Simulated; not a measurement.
# Simulated STM of Cu(210), part 3 of 3

What would an STM show on Cu(210) at several biases?

Plane-wave DFT, LDA, built-in PAW (the session's first sound run).

So far. Step 2 (Relaxing the slab): The work function of the upper face is 4.66 eV. Step 3 (Images and spectra): Over the biases and setpoints the corrugation runs from 0.036 to 0.28 Å.

**4. A changed input**

Level of this step: plane-wave DFT, LDA, built-in PAW; Tersoff-Hamann images.

A run with a changed input: it repeats the earlier run that gave the images with kpoints.mp_grid.grid from [18, 16, 1] to [5, 4, 1]; its output block differs too.

The input, input.yaml:

```yaml
crystal:
  lattice:
    - [3.61, 0.0, 0.0]
    - [-1.805, 4.0361027, 0.0]
    - [0.0, 0.0, 25.8794259387]
  atoms:
    - { symbol: Cu, position: [0.1, 0.2, 0.3284462345] }
    - { symbol: Cu, position: [0.8, 0.6, 0.3596378282] }
    - { symbol: Cu, position: [0.5, 0.0, 0.3908294219] }
    - { symbol: Cu, position: [0.2, 0.4, 0.4220210157] }
    - { symbol: Cu, position: [0.9024682546, 0.805318023, 0.4495515964] }
    - { symbol: Cu, position: [0.6062337512, 0.2126097043, 0.4797766157] }
    - { symbol: Cu, position: [0.3118492347, 0.6239169409, 0.5090724842] }
    - { symbol: Cu, position: [0.0139957398, 0.0279787447, 0.5382973007] }
    - { symbol: Cu, position: [0.7168156853, 0.4343161151, 0.5667646589] }
    - { symbol: Cu, position: [0.4284333493, 0.8570001149, 0.5987724554] }
    - { symbol: Cu, position: [0.1292609118, 0.25873489, 0.626101422] }
    - { symbol: Cu, position: [0.8282844933, 0.6570332194, 0.6498638348] }
kpoints:
  mp_grid: { grid: [5, 4, 1] }
hamiltonian:
  xc: lda
scf:
  occupations: { method: fermi_dirac, width: 0.05 }
  convergence: { dr2_threshold: 1.0e-09 }
  n_extra_bands: 25
efield:
  axis: 3
  dipole_correction: true
  ramp_position: 0.97
  ramp_width: 0.06
output:
  band_densities: [{ e_range: [-0.4, 0] }, { e_range: [0, 0.4] }]
  write_potential: true
  write_density: true
  volumetric_format: npy
```

Run with:

```
$ dft run input.yaml --threads 4 --pin off --max-ram 6144MiB --backend cpu --events-out ev --progress --plain --runs-dir out
```

Numbers of over 12 decimals in the logs are rounded to 6 here.

Log:

```text
[...]
Crystal: 12 atoms, lattice volume = 377.072 Å³
Basis set: ecut = 420 eV, 7373 PW (Γ)
Bands: 139, of which v1, the nominal top of the filled ones, is band 114 counted from 1 (113 counted from 0)
Symmetry: 1 space group operations
[...]
k-points: 11 of 20 (time reversal used)
[...]
SCF iter   1: F=—  HF=-78664.384273 eV  |F-HF|=—  |Δ(HF+E_count)|=         —  Δρ=1.40e-2  dr2=5.86e-1  ethr=1.77e-3  p=-0.009 e·Å  D=-4.44e-3 V/Å  ΔV_dip=0.11 eV  dr2_dipole=4.90e-2  V_vac-E_F(+/−)=4.52/4.41 eV  ⟨swp⟩=7.3  Hψ=6415  notcnv=0  defer=101
[...]
SCF iter  15: F=-78664.300807 eV  HF=-78664.300807 eV  |F-HF|=5.82e-11  |Δ(HF+E_count)|=   4.61e-9  Δρ=1.75e-7  dr2=2.32e-10  ethr=1.00e-12  p=-0.006 e·Å  D=-3.12e-3 V/Å  ΔV_dip=0.08 eV  dr2_dipole=7.58e-13  V_vac-E_F(+/−)=4.67/4.59 eV  ⟨swp⟩=3.3  Hψ=3449  notcnv=0
SCF 1 converged in 15 iterations: F = -78664.300807 eV  dr2 = 2.32e-10
[...]
SCF converged after 15 iterations
Free energy (F): -78664.300807 eV
[...]
Internal energy: -78664.258126 eV  (E = F + TS)
E sigma→0 (E₀):  -78664.279466 eV
Entropy (-TS):   -0.042681 eV (-3.557 meV/atom)
Fermi energy:    3.287535 eV
Dipole field:    D = -0.003119 V/Å  (p = -0.006500 e·Å, saw-weighted, corrected)
Work function:   Φ+ = 4.6668 eV   Φ− = 4.5861 eV
[...]
--- Band table (eV; the first three rows and the last of 11) ---
  k-point 0: bands = [... 110 lower, 1.8969, 1.9688, 3.1272, 4.6343, 5.1000, 5.2994, 5.8259, 6.5328, ... 21 higher]
  k-point 1: bands = [... 110 lower, 1.9052, 2.1084, 2.2557, 2.8932, 3.5740, 4.0265, 5.4985, 5.8333, ... 21 higher]
  k-point 2: bands = [... 110 lower, 1.9163, 1.9284, 2.0145, 2.0913, 3.1810, 3.3164, 4.9777, 5.0795, ... 21 higher]
  k-point 10: bands = [... 110 lower, 1.8752, 2.7797, 2.9051, 3.3164, 3.6418, 4.1788, 4.3589, 4.9650, ... 21 higher]
--- Band densities, each state counted as filled ---
  window                                       electrons  max residual (eV)  cut levels
  e_range: [-0.4, 0]                            1.800000             1.5e-6           0
  e_range: [0, 0.4]                             2.300000             3.2e-5           0
```

It took 37 s on 4 threads of Arm Neoverse V2, shared host; peak memory 1.4 GiB; 2.4 min of CPU time.

```tsv
quantity	this run	earlier run	difference
work function, upper face (eV)	4.667	4.661	0.0061
work function, lower face (eV)	4.586	4.574	0.012
dipole along the normal (e·Å)	-0.006500	-0.006989	4.9e-4
decay constant at -0.4 V (Å⁻¹)	1.162	1.129	0.033
corrugation at -0.4 V, setpoint from 3 Å (Å)	0.2339	0.2244	0.0096
decay constant at +0.4 V (Å⁻¹)	1.099	1.103	-0.0039
corrugation at +0.4 V, setpoint from 3 Å (Å)	0.2379	0.2418	-0.0039
```

What moves beyond 0.01 in its unit (for the dipole 0.5 % and 5e-5 e·Å, for corrugations under 0.1 Å a tenth of their size): dipole along the normal (+0.000488 e·Å), decay constant at -0.4 V (+0.0328 Å⁻¹) and work function, lower face (+0.0122 eV).

The change shows in the results, which are not taken further.

**5. A changed input**

An input spoilt on purpose, to show how the run answers: it repeats the earlier run that gave the images with crystal.lattice to [[6.82191122, 0.0, 0.0], [-3.41095561, 7.62712861, 0.0], [0.0, 0.0, 48.90502665]], and scf.max_iter set to 50; its output block differs too.

The cell differs from the one that the last finished run ended in (a 3.610 → 6.822 Å, b 4.421 → 8.355 Å, c 25.879 → 48.905 Å).

input.yaml: that of step 4 with these lines changed.

```diff
@@ -2,5 +2,5 @@
   lattice:
-    - [3.61, 0.0, 0.0]
-    - [-1.805, 4.0361027, 0.0]
-    - [0.0, 0.0, 25.8794259387]
+    - [6.82191122, 0.0, 0.0]
+    - [-3.41095561, 7.62712861, 0.0]
+    - [0.0, 0.0, 48.90502665]
   atoms:
@@ -19,3 +19,3 @@
 kpoints:
-  mp_grid: { grid: [5, 4, 1] }
+  mp_grid: { grid: [18, 16, 1] }
 hamiltonian:
@@ -26,2 +26,3 @@
   n_extra_bands: 25
+  max_iter: 50
 efield:
```

Log:

```text
scf.n_extra_bands = 25 over 114 filled bands (N_el = 228.0): the run solves 139 bands
Engine: dft, aarch64-unknown-linux-gnu
Pseudopotentials: kind: paw
Pseudopotential: Cu, paw, valence charge 19, recommended cutoff 420 eV (normal), Cu.paw
Functional definition: SPW92
  exchange = slater_x
  correlation = pw_c
name one with --spill-dir DIR, on a local disk that has 12.06 GiB free on top of a fifth of its size, which is kept free (a 1 TiB disk: 216.86 GiB free)
with nothing else changed it takes a maximum of at least 16.13 GiB, with nothing to spare, and 17.74 GiB leaves up to a tenth: --max-ram 17.74GiB where that set the maximum, else more of the term that did, and with no share typed, where 17.74 GiB is over 0.88 of the host's memory or its container's limit, a share of 0.88 or more that holds the maximum too (--max-ram-frac F), where one does; The budget is ten eleventh [...]
```

Run time: 2.2 s. Hardware: 4 threads; peak memory 0.72 GiB.

The input was rejected at the start.

The fault put into the input: a lattice typed in bohr.

**6. Results**

| Property | Result |
| --- | --- |
| work function | 4.66 eV |
| filled states, sample bias -0.05 V, setpoint the mean density at 3 Å | corrugation 0.20 Å, highest over Cu |
| filled states, sample bias -0.05 V, setpoint the mean density at 5 Å | corrugation 0.036 Å, highest over Cu |
| filled states, sample bias -0.4 V, setpoint the mean density at 3 Å | corrugation 0.22 Å, highest over Cu |
| filled states, sample bias -0.4 V, setpoint the mean density at 5 Å | corrugation 0.049 Å, highest over Cu |
| filled states, sample bias -1.2 V, setpoint the mean density at 3 Å | corrugation 0.27 Å, highest over Cu |
| filled states, sample bias -1.2 V, setpoint the mean density at 5 Å | corrugation 0.073 Å, highest over Cu |
| empty states, sample bias +0.05 V, setpoint the mean density at 3 Å | corrugation 0.27 Å, highest over Cu |
| empty states, sample bias +0.05 V, setpoint the mean density at 5 Å | corrugation 0.068 Å, highest over Cu |
| empty states, sample bias +0.4 V, setpoint the mean density at 3 Å | corrugation 0.24 Å, highest over Cu |
| empty states, sample bias +0.4 V, setpoint the mean density at 5 Å | corrugation 0.057 Å, highest over Cu |
| empty states, sample bias +1.2 V, setpoint the mean density at 3 Å | corrugation 0.28 Å, highest over Cu |
| empty states, sample bias +1.2 V, setpoint the mean density at 5 Å | corrugation 0.095 Å, highest over Cu |

**Reading.** The bright spots lie over Cu in the filled states and over Cu in the empty states, with corrugations from 0.036 to 0.28 Å. Between 3 and 5 Å the density falls as exp(−2κz) with κ from 1.09 to 1.20 Å⁻¹, so the current drops by a factor of 8.9 to 11 per ångström. On this stepped face the corrugation is mostly the profile of the step. Windows of 0.1 eV or less hold few states of the mesh, so their images are sensitive to sampling. The Tersoff-Hamann model takes an s-wave tip and leaves out forces between tip and sample. The in-plane cell was held at the value typed in, not relaxed.

[Logs are printed without paths, hosts, clocks, repeated set-up lines and the standing remarks that a program may print on its own settings, such as how far it seeks lower states.]

[Hosts, paths, dates, database ids (printed as entryN), source tags and the programs' standing remarks are cut or masked in the printed files.]
